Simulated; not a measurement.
**Current across vacuum gaps: Li(100) / 3.5 Å vacuum / Li(100) and others**

Wanted: the decay constant and apparent barrier from a series of gaps about Li(100) / 3.5 Å vacuum / Li(100).

Program: an electronic-structure code. Level of theory: plane-wave DFT, r2SCAN, PAW files; density and current solved under bias between two reservoirs (Landauer), atoms on ideal sites. Results are calculated unless marked as measured.

Report form: the programs' logs are mostly left out.

**1. Starting point**

The cell holds 28 atoms: 28 Li. Cell: a = 3.510 Å, b = 3.510 Å, c = 63.130 Å, α = 90.0°, β = 90.0°, γ = 90.0°. It derives from Li. Regions: left lead, 14 atoms (14 Li); right lead, 14 atoms (14 Li). Vacuum lies along c.

**2. Gap of 3.5 Å**

The density is solved on a 6×6 mesh with one point along the slab's normal, since vacuum closes the cell; the transmission takes a finer 12×12 mesh, because tunnelling weighs small parts of the zone. The current is taken at 300 K, and the energy step of 0.036 eV resolves that Fermi function; the density is filled with the wider smearing of 0.1 eV, which the coarser mesh needs. The outer part of each lead acts as a reservoir.

input.yaml

```yaml
crystal:
  lattice:
    - [3.51, 0.0, 0.0]
    - [0.0, 3.51, 0.0]
    - [0.0, 0.0, 63.13]
  atoms:
    - { symbol: Li, position: [0.0, 0.0, 0.1108823064] }
    - { symbol: Li, position: [0.5, 0.5, 0.1386820846] }
    - { symbol: Li, position: [0.0, 0.0, 0.1664818628] }
    - { symbol: Li, position: [0.5, 0.5, 0.1942816411] }
    - { symbol: Li, position: [0.0, 0.0, 0.2220814193] }
    - { symbol: Li, position: [0.5, 0.5, 0.2498811975] }
    - { symbol: Li, position: [0.0, 0.0, 0.2776809758] }
    - { symbol: Li, position: [0.5, 0.5, 0.305480754] }
[... 16 atom lines left out ...]
    - { symbol: Li, position: [0.5, 0.5, 0.8057183589] }
    - { symbol: Li, position: [0.0, 0.0, 0.8335181372] }
    - { symbol: Li, position: [0.5, 0.5, 0.8613179154] }
    - { symbol: Li, position: [0.0, 0.0, 0.8891176936] }
kpoints:
  mp_grid: { grid: [6, 6, 1] }
hamiltonian:
  xc: r2scan
scf:
  occupations: { method: fermi_dirac, width: 0.1 }
  max_iter: 80
output:
  current_voltage:
    leads: [[6, 8], [20, 22]]
    bias: [0.25, 0.5, 1.0]
    kmesh: [12, 12]
    de: 0.036
    electrode_ends: [13, 14]
  write_potential: true
  write_density: true
  volumetric_format: npy
  elf: true
```

Started as:

```sh
$ dft run input.yaml --threads 8 --pin off --max-ram 14336MiB --backend cpu --events-out ev --progress --plain --runs-dir out
```

Wall time 3.9 min (8 threads of AMD EPYC 9R14 (Zen 4), shared host); peak memory 5.7 GiB; 24 min of CPU time.

Numbers from this step:

| Property | Result |
| --- | --- |
| free energy | -5742.8698 eV |
| energy at zero smearing | -5742.6615 eV |
| Fermi energy | 0.05125 eV |
| conductance at 0 V | 4.36e14 S/m² |
| conductance at 0 V per cell | 0.6926 G₀ |
| current at 0.25 V | 1.33e-5 A |
| voltage drop at 0.25 V | 0.1497 V |
| current at 0.5 V | 2.63e-5 A |
| voltage drop at 0.5 V | 0.3045 V |
| current at 1 V | 4.86e-5 A |
| voltage drop at 1 V | 0.6352 V |
| cell area | 12.32 Å² |
| I/V at the lowest positive bias, per cell | 0.6877 G₀ |

Cell area 12.320 Å². Table of current through one cell, I by bias:

| bias (V) | current through one cell, I (μA) |
| --- | --- |
| 0.000 | 0 |
| 0.250 | 13.3 |
| 0.500 | 26.3 |
| 1.000 | 48.6 |

Curves for up to five of the biases; the window between the two Fermi levels is ±V/2. The transmission per spin, zone mean by energy, zero at the mean Fermi level; read off at these points:

| energy (eV) | 0 V | 0.25 V | 0.5 V | 1 V |
| --- | --- | --- | --- | --- |
| -0.792 | - | - | - | 0.446 |
| -0.720 | - | - | - | 0.462 |
| -0.648 | - | - | - | 0.482 |
| -0.612 | - | - | - | 0.490 |
| -0.540 | - | - | 0.526 | 0.514 |
| -0.468 | - | - | 0.523 | 0.540 |
| -0.396 | - | 0.574 | 0.494 | 0.556 |
| -0.360 | - | 0.581 | 0.580 | 0.555 |
| -0.288 | 0.602 | 0.599 | 0.604 | 0.584 |
| -0.216 | 0.625 | 0.628 | 0.619 | 0.613 |
| -0.144 | 0.654 | 0.649 | 0.621 | 0.635 |
| -0.108 | 0.665 | 0.656 | 0.650 | 0.638 |
| -0.036 | 0.684 | 0.686 | 0.681 | 0.659 |
| 0.000 | 0.674 | 0.654 | 0.630 | 0.678 |
| 0.036 | 0.710 | 0.711 | 0.710 | 0.675 |
| 0.108 | 0.740 | 0.734 | 0.733 | 0.653 |
| 0.144 | 0.746 | 0.736 | 0.737 | 0.683 |
| 0.216 | 0.761 | 0.762 | 0.741 | 0.706 |
| 0.288 | 0.772 | 0.761 | 0.706 | 0.689 |
| 0.360 | - | 0.751 | 0.748 | 0.654 |
| 0.396 | - | 0.754 | 0.744 | 0.590 |
| 0.468 | - | - | 0.725 | 0.653 |
| 0.540 | - | - | 0.696 | 0.658 |
| 0.612 | - | - | - | 0.611 |
| 0.648 | - | - | - | 0.631 |
| 0.720 | - | - | - | 0.637 |
| 0.792 | - | - | - | 0.645 |

Table of open channels of the leads at 0 V, zone mean by energy, zero at the Fermi level:

| energy (eV) | channels left | channels right |
| --- | --- | --- |
| -0.288 | 1.03 | 1.03 |
| -0.252 | 1.03 | 1.03 |
| -0.216 | 1.12 | 1.12 |
| -0.180 | 1.17 | 1.17 |
| -0.144 | 1.17 | 1.17 |
| -0.108 | 1.17 | 1.17 |
| -0.072 | 1.17 | 1.17 |
| -0.036 | 1.17 | 1.17 |
| 0.000 | 1.23 | 1.23 |
| 0.036 | 1.23 | 1.23 |
| 0.072 | 1.23 | 1.23 |
| 0.108 | 1.23 | 1.23 |
| 0.144 | 1.23 | 1.23 |
| 0.180 | 1.28 | 1.28 |
| 0.216 | 1.28 | 1.28 |
| 0.252 | 1.23 | 1.23 |
| 0.288 | 1.34 | 1.34 |

Table of Hartree potential energy less that at 0 V, planar mean by z:

| z (Å) | 0.25 V (eV) | 0.5 V (eV) | 1 V (eV) |
| --- | --- | --- | --- |
| 2 | 0.0510 | 0.102 | 0.204 |
| 4 | 0.0965 | 0.195 | 0.389 |
| 6 | 0.124 | 0.250 | 0.499 |
| 8 | 0.122 | 0.246 | 0.489 |
| 10 | 0.118 | 0.236 | 0.473 |
| 12 | 0.113 | 0.226 | 0.453 |
| 14 | 0.0984 | 0.199 | 0.403 |
| 16 | 0.0866 | 0.175 | 0.359 |
| 18 | 0.0806 | 0.165 | 0.334 |
| 20 | 0.0722 | 0.149 | 0.311 |
| 22 | 0.0692 | 0.140 | 0.285 |
| 24 | 0.0860 | 0.171 | 0.336 |
| 26 | 0.0759 | 0.154 | 0.313 |
| 28 | 0.0805 | 0.161 | 0.323 |
| 30 | 0.0590 | 0.117 | 0.234 |
| 32 | -0.0169 | -0.0275 | -0.0247 |
| 34 | -0.0767 | -0.148 | -0.252 |
| 36 | -0.0728 | -0.142 | -0.277 |
| 38 | -0.0891 | -0.176 | -0.332 |
| 40 | -0.0759 | -0.156 | -0.346 |
| 42 | -0.0801 | -0.164 | -0.338 |
| 44 | -0.0684 | -0.141 | -0.309 |
| 46 | -0.0906 | -0.184 | -0.373 |
| 48 | -0.0906 | -0.186 | -0.398 |
| 50 | -0.108 | -0.218 | -0.442 |
| 52 | -0.116 | -0.233 | -0.475 |
| 54 | -0.121 | -0.245 | -0.495 |
| 56 | -0.126 | -0.253 | -0.509 |
| 58 | -0.112 | -0.230 | -0.463 |
| 60 | -0.0702 | -0.145 | -0.291 |
| 62 | -0.0230 | -0.0487 | -0.0986 |

ELF in the ca plane at fractional y = 0.000, with atoms of Li within 0.2 Å of it. It is the smooth field of the valence electrons, not physical close to the nuclei.

Ten even steps from '0' (0.01 × 1e-1) to '9' (9.85 × 1e-1), each cell a mean:
```
28930466304971156510795025651289400110000000
00102566410100356630010146663001001110000000
31135666652124566654212456666421234321000000
66566666666666666666666666667777665421000000
66666666666666666666666666667777765421000000
54456666665445666665444566667655555321000000
10013666530001466652000256665100012211000000
04510466401530256520362036651046100110000000
39950365206992156511897025650399700000000000
```
Columns run along c (16.0 Å, from fractional 0.71 to 0.97 of the cell), rows up along a (3.5 Å). Atoms in or near the plane, at fractional coordinates: Li at (0.72, 0.00), Li at (0.78, 0.00), Li at (0.83, 0.00), Li at (0.89, 0.00).

Valence density in the ca plane at fractional y = 0.000, with atoms of Li within 0.2 Å of it. It is the smooth field of the valence electrons, not physical close to the nuclei.

Values in e/Å³, 5 rows by 16 columns, each cell a mean:
```
1.4 0.3 0.0 0.2 1.5 0.0 0.0 1.4 0.3 0.1 0.2 1.5 0.0 0.0 0.0 0.0
0.1 0.0 0.1 0.1 0.1 0.1 0.1 0.1 0.0 0.1 0.1 0.0 0.0 0.0 0.0 0.0
0.1 0.1 0.1 0.1 0.1 0.1 0.1 0.1 0.1 0.1 0.1 0.0 0.0 0.0 0.0 0.0
0.1 0.1 0.1 0.1 0.1 0.1 0.1 0.1 0.1 0.1 0.1 0.1 0.0 0.0 0.0 0.0
2.8 0.5 0.0 0.4 2.8 0.1 0.0 2.7 0.6 0.1 0.4 2.9 0.0 0.0 0.0 0.0
```
Columns run along c (16.0 Å, from fractional 0.71 to 0.97 of the cell), rows up along a (3.5 Å). Atoms in or near the plane, at fractional coordinates: Li at (0.72, 0.00), Li at (0.78, 0.00), Li at (0.83, 0.00), Li at (0.89, 0.00).

Electrostatic potential energy in the ca plane at fractional y = 0.000, with atoms of Li within 0.2 Å of it. With pseudopotentials it is smooth inside the atoms' cores, unlike the true potential.

Ten even steps from '0' (-28 eV) to '9' (3 eV), each cell a mean:
```
40048999973015899986102799998400378999999999
86578999987568999998657899999755789999999999
98899999999899999999989999999988899999999999
99999999999999999999999999999999999999999999
99999999999999999999999999999999999999999999
99999999999999999999999999999999999999999999
88889999998888999998878999999887889999999999
62268999985237899997324899998622589999999999
30027999971004899985001699998300278999999999
```
Columns run along c (16.0 Å, from fractional 0.71 to 0.97 of the cell; values clipped at the 3rd and 97th percentile), rows up along a (3.5 Å). Atoms in or near the plane, at fractional coordinates: Li at (0.72, 0.00), Li at (0.78, 0.00), Li at (0.83, 0.00), Li at (0.89, 0.00).

I/V at 0.25 V is 0.6877 G0 per cell.

By hand: at 1 V the transmission averages 0.630 per spin between −V/2 and V/2, so I ≈ G0 T V = 7.748×10⁻⁵ S × 0.630 × 1 V = 4.9e-5 A, against 4.9e-5 A from the program's sum.

**3. The sweep at 4.5 Å, gap 4.5 A, plane to plane**

The electrodes are moved to 4.5 Å; the physical settings stay.

The cell differs from the one that the last finished run ended in (c 63.130 → 64.130 Å).

input.yaml

```yaml
crystal:
  lattice:
    - [3.51, 0.0, 0.0]
    - [0.0, 3.51, 0.0]
    - [0.0, 0.0, 64.13]
  atoms:
    - { symbol: Li, position: [0.0, 0.0, 0.1091532824] }
    - { symbol: Li, position: [0.5, 0.5, 0.1365195696] }
    - { symbol: Li, position: [0.0, 0.0, 0.1638858569] }
    - { symbol: Li, position: [0.5, 0.5, 0.1912521441] }
    - { symbol: Li, position: [0.0, 0.0, 0.2186184313] }
    - { symbol: Li, position: [0.5, 0.5, 0.2459847185] }
    - { symbol: Li, position: [0.0, 0.0, 0.2733510058] }
    - { symbol: Li, position: [0.5, 0.5, 0.300717293] }
[... 16 atom lines left out ...]
    - { symbol: Li, position: [0.5, 0.5, 0.8087478559] }
    - { symbol: Li, position: [0.0, 0.0, 0.8361141431] }
    - { symbol: Li, position: [0.5, 0.5, 0.8634804304] }
    - { symbol: Li, position: [0.0, 0.0, 0.8908467176] }
kpoints:
  mp_grid: { grid: [6, 6, 1] }
hamiltonian:
  xc: r2scan
scf:
  occupations: { method: fermi_dirac, width: 0.1 }
  max_iter: 80
output:
  current_voltage:
    leads: [[6, 8], [20, 22]]
    bias: [0.25, 0.5, 1.0]
    kmesh: [12, 12]
    de: 0.036
    electrode_ends: [13, 14]
  write_potential: true
  write_density: true
  volumetric_format: npy
```

Elapsed: 4.1 min, on 8 threads; peak memory 5.8 GiB.

This step gave:

```
free energy                               : -5742.7347 eV
energy at zero smearing                   : -5742.5246 eV
Fermi energy                              : 0.01314 eV
conductance at 0 V                        : 2.31e14 S/m²
conductance at 0 V per cell               : 0.3678 G₀
current at 0.25 V                         : 7.10e-6 A
voltage drop at 0.25 V                    : 0.2015 V
current at 0.5 V                          : 1.41e-5 A
voltage drop at 0.5 V                     : 0.4027 V
current at 1 V                            : 2.62e-5 A
voltage drop at 1 V                       : 0.8123 V
I/V at the lowest positive bias, per cell : 0.3668 G₀
```

Cell area 12.320 Å². Table of current through one cell, I by bias:

| bias (V) | current through one cell, I (μA) |
| --- | --- |
| 0.000 | 0 |
| 0.250 | 7.10 |
| 0.500 | 14.1 |
| 1.000 | 26.2 |

I/V at 0.25 V is 0.3668 G0 per cell, against 0.6877 at 3.5 Å.

**4. Gap of 5.5 Å, plane to plane**

The gap changes to 5.5 Å.

The cell differs from the one that the last finished run ended in (c 64.130 → 65.130 Å).

input.yaml

```yaml
crystal:
  lattice:
    - [3.51, 0.0, 0.0]
    - [0.0, 3.51, 0.0]
    - [0.0, 0.0, 65.13]
  atoms:
    - { symbol: Li, position: [0.0, 0.0, 0.107477353] }
    - { symbol: Li, position: [0.5, 0.5, 0.1344234608] }
    - { symbol: Li, position: [0.0, 0.0, 0.1613695686] }
    - { symbol: Li, position: [0.5, 0.5, 0.1883156763] }
    - { symbol: Li, position: [0.0, 0.0, 0.2152617841] }
    - { symbol: Li, position: [0.5, 0.5, 0.2422078919] }
    - { symbol: Li, position: [0.0, 0.0, 0.2691539997] }
    - { symbol: Li, position: [0.5, 0.5, 0.2961001075] }
[... 16 atom lines left out ...]
    - { symbol: Li, position: [0.5, 0.5, 0.8116843237] }
    - { symbol: Li, position: [0.0, 0.0, 0.8386304314] }
    - { symbol: Li, position: [0.5, 0.5, 0.8655765392] }
    - { symbol: Li, position: [0.0, 0.0, 0.892522647] }
kpoints:
  mp_grid: { grid: [6, 6, 1] }
hamiltonian:
  xc: r2scan
scf:
  occupations: { method: fermi_dirac, width: 0.1 }
  max_iter: 80
output:
  current_voltage:
    leads: [[6, 8], [20, 22]]
    bias: [0.25, 0.5, 1.0]
    kmesh: [12, 12]
    de: 0.036
    electrode_ends: [13, 14]
  write_potential: true
  write_density: true
  volumetric_format: npy
```

Run time: 4 min. Hardware: 8 threads; peak memory 5.9 GiB.

This step gave:

- free energy: -5742.6661 eV
- energy at zero smearing: -5742.4548 eV
- Fermi energy: -0.02804 eV
- conductance at 0 V: 9.14e13 S/m²
- conductance at 0 V per cell: 0.1453 G₀
- current at 0.25 V: 2.82e-6 A
- voltage drop at 0.25 V: 0.2326 V
- current at 0.5 V: 5.67e-6 A
- voltage drop at 0.5 V: 0.4643 V
- current at 1 V: 1.12e-5 A
- voltage drop at 1 V: 0.9266 V
- I/V at the lowest positive bias, per cell: 0.1454 G₀

Cell area 12.320 Å². The current through one cell, I by bias:

| bias (V) | current through one cell, I (μA) |
| --- | --- |
| 0.000 | 0 |
| 0.250 | 2.82 |
| 0.500 | 5.67 |
| 1.000 | 11.2 |

I/V at 0.25 V is 0.1454 G0 per cell, against 0.3668 at 4.5 Å.

**5. Gap of 6.5 Å, plane to plane**

The gap changes to 6.5 Å.

The cell differs from the one that the last finished run ended in (c 65.130 → 66.130 Å).

input.yaml

```yaml
crystal:
  lattice:
    - [3.51, 0.0, 0.0]
    - [0.0, 3.51, 0.0]
    - [0.0, 0.0, 66.13]
  atoms:
    - { symbol: Li, position: [0.0, 0.0, 0.1058521095] }
    - { symbol: Li, position: [0.5, 0.5, 0.1323907455] }
    - { symbol: Li, position: [0.0, 0.0, 0.1589293815] }
    - { symbol: Li, position: [0.5, 0.5, 0.1854680175] }
    - { symbol: Li, position: [0.0, 0.0, 0.2120066536] }
    - { symbol: Li, position: [0.5, 0.5, 0.2385452896] }
    - { symbol: Li, position: [0.0, 0.0, 0.2650839256] }
    - { symbol: Li, position: [0.5, 0.5, 0.2916225616] }
[... 16 atom lines left out ...]
    - { symbol: Li, position: [0.5, 0.5, 0.8145319825] }
    - { symbol: Li, position: [0.0, 0.0, 0.8410706185] }
    - { symbol: Li, position: [0.5, 0.5, 0.8676092545] }
    - { symbol: Li, position: [0.0, 0.0, 0.8941478905] }
kpoints:
  mp_grid: { grid: [6, 6, 1] }
hamiltonian:
  xc: r2scan
scf:
  occupations: { method: fermi_dirac, width: 0.1 }
  max_iter: 80
output:
  current_voltage:
    leads: [[6, 8], [20, 22]]
    bias: [0.25, 0.5, 1.0]
    kmesh: [12, 12]
    de: 0.036
    electrode_ends: [13, 14]
  write_potential: true
  write_density: true
  volumetric_format: npy
```

Wall time 4.3 min (8 threads); peak memory 6 GiB; 27 min of CPU time.

This step gave:

| Item | Value |
| --- | --- |
| free energy | -5742.6377 eV |
| energy at zero smearing | -5742.4261 eV |
| Fermi energy | -0.06943 eV |
| conductance at 0 V | 2.77e13 S/m² |
| conductance at 0 V per cell | 0.04398 G₀ |
| current at 0.25 V | 8.54e-7 A |
| voltage drop at 0.25 V | 0.2448 V |
| current at 0.5 V | 1.73e-6 A |
| voltage drop at 0.5 V | 0.4894 V |
| current at 1 V | 3.50e-6 A |
| voltage drop at 1 V | 0.9772 V |
| I/V at the lowest positive bias, per cell | 0.04408 G₀ |

Cell area 12.320 Å². The current through one cell, I by bias:

| bias (V) | current through one cell, I (μA) |
| --- | --- |
| 0.000 | 0 |
| 0.250 | 0.854 |
| 0.500 | 1.73 |
| 1.000 | 3.50 |

I/V at 0.25 V is 0.04408 G0 per cell, against 0.1454 at 5.5 Å.

By hand for the two widest gaps: β = ln(0.145/0.0441) / (6.5 − 5.5) Å = 1.19 Å⁻¹, and ħ²β²/8m = 0.9525 eV Å² × β² = 1.36 eV.

**6. The ladder**

Times are for 8 threads of AMD EPYC 9R14 (Zen 4), shared host. Results by setting:

| no. | gap (A, plane to plane) | I/V at the lowest positive bias, per cell (G₀) | current at 0.25 V (A) | current at 0.5 V (A) | time | memory (GiB) |
| --- | --- | --- | --- | --- | --- | --- |
| 1 | 3.5 | 0.6877 | 1.33e-5 | 2.63e-5 | 3.9 min | 5.7 |
| 2 | 4.5 | 0.3668 | 7.10e-6 | 1.41e-5 | 4.1 min | 5.8 |
| 3 | 5.5 | 0.1454 | 2.82e-6 | 5.67e-6 | 4 min | 5.9 |
| 4 | 6.5 | 0.04408 | 8.54e-7 | 1.73e-6 | 4.3 min | 6.0 |

The runs together. Transmission per spin at 0 V, zone mean against energy, zero at the Fermi level:

| energy (eV) | 3.5 | 4.5 | 5.5 | 6.5 |
| --- | --- | --- | --- | --- |
| -0.288 | 0.602 | 0.292 | 0.103 | 0.0275 |
| -0.252 | 0.607 | 0.295 | 0.106 | 0.0289 |
| -0.216 | 0.625 | 0.317 | 0.117 | 0.0321 |
| -0.180 | 0.631 | 0.313 | 0.116 | 0.0326 |
| -0.144 | 0.654 | 0.307 | 0.117 | 0.0339 |
| -0.108 | 0.665 | 0.342 | 0.129 | 0.0373 |
| -0.072 | 0.675 | 0.349 | 0.134 | 0.0392 |
| -0.036 | 0.684 | 0.357 | 0.139 | 0.0414 |
| 0.000 | 0.674 | 0.359 | 0.143 | 0.0433 |
| 0.036 | 0.710 | 0.382 | 0.152 | 0.0465 |
| 0.072 | 0.692 | 0.379 | 0.155 | 0.0484 |
| 0.108 | 0.740 | 0.415 | 0.168 | 0.0525 |
| 0.144 | 0.746 | 0.420 | 0.172 | 0.0549 |
| 0.180 | 0.754 | 0.445 | 0.185 | 0.0590 |
| 0.216 | 0.761 | 0.451 | 0.189 | 0.0613 |
| 0.252 | 0.711 | 0.446 | 0.193 | 0.0639 |
| 0.288 | 0.772 | 0.494 | 0.211 | 0.0692 |

**7. Outcome**

| Quantity | Value |
| --- | --- |
| I/V at 0.25 V, gap 3.5 Å | 0.6877 G0 per cell |
| I/V at 0.25 V, gap 4.5 Å | 0.3668 G0 per cell |
| I/V at 0.25 V, gap 5.5 Å | 0.1454 G0 per cell |
| I/V at 0.25 V, gap 6.5 Å | 0.04408 G0 per cell |
| decay constant β over all gaps | 0.917 Å⁻¹ |
| decay constant β between the two widest gaps | 1.19 Å⁻¹ |
| apparent barrier ħ²β²/8m from the widest gaps | 1.36 eV |

What this shows: Between the two widest gaps the current (at 0.25 V) falls by a factor of 3.3 per ångström (β = 1.2 Å⁻¹), an apparent barrier of 1.4 eV. The gaps are counted from plane to plane of nuclei. Over all gaps β is 0.92 Å⁻¹, lower, since the current saturates towards contact (0.69 G0 per cell at 3.5 Å). An apparent barrier under the work function is expected while the two surface potentials overlap. At 1 V the share of the bias that falls between the cuts in the two leads rises from 64 % at 3.5 Å to 97.7 % at 6.5 Å. On every other k-point the current at 5.5 Å differs by up to 1.0 % (at 0.5 V), a sign, though no proof, that the mesh serves.

[Logs are printed without paths, hosts, clocks, repeated set-up lines and the standing remarks that a program may print on its own settings, such as how far it seeks lower states.]

[Hosts, paths, dates, database ids (printed as entryN), source tags and the programs' standing remarks are cut or masked in the printed files.]
